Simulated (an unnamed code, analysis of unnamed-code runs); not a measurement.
Records of electronic-structure calculations.

**AlAs (F-43m):C_As (−1), core-level shifts**

The cell holds 64 atoms: 32 Al, 31 As and 1 C. Cell: a = 11.456 Å, b = 11.456 Å, c = 11.456 Å, α = 90.0°, β = 90.0°, γ = 90.0°. It derives from AlAs (space group F-43m). Nearest the centre at fractional (0.375, 0.375, 0.375): C8 at 0.00 Å, Al34 at 2.04 Å, Al57 at 2.04 Å, Al12 at 2.04 Å, Al19 at 2.04 Å, As37 at 3.95 Å, As38 at 3.95 Å, As46 at 3.95 Å.

| Property | Result |
| --- | --- |
| method | plane-wave PAW DFT, PBE; single point of a charged defect supercell with a full core hole on one atom (and 1 further level or step) |
| program | unnamed code and analysis of the unnamed code runs 0.2.0 |
| settings of one run | cutoff 420 eV, 1×1×1 k-mesh, smearing width 0.01 eV, host energy dense -2697.31 eV/atom, host miss at planned k 0.0608964 eV/atom, planned k 1x1x1 Gamma-centred, hole atom 39, distance 5.725 Å, cell from the host's, relaxed in a run of its own |
| cost | 7 runs, 2.9 min in all on 8 threads of Arm Neoverse N1, shared host (the runs of this entry) |
| notes | One k-point samples the zone, so gaps and level spacings can miss the band edges. The program’s warnings: near symmetry operation missed by atoms. What this leaves open: sampling at the zone centre alone can move energies of charged and open-shell states by tenths of an eV or more in cells of this size; PBE makes the gap too small and tends to spread out bound carriers. |
| shift of Al 2p on Al44, 4.7 Å from the centre | -0.14 eV |
| shift of As 2p on As37, 3.9 Å from the centre | -0.14 eV |
| shift of As 2p on As40, 5.7 Å from the centre | -0.12 eV |
| shift of Al 2p on Al34, 2.0 Å from the centre | -0.05 eV |

The largest shift is -0.14 eV, on Al44: the images of the charged defect can move it by tenths of an eV, so its size isn't settled. Total-energy differences hold the final-state screening. The far atom is only some ångströms off, so it stands for the bulk roughly; holes see their images.

[Hosts, paths, dates, database ids (printed as entryN), source tags and the programs' standing remarks are cut or masked in the printed files.]
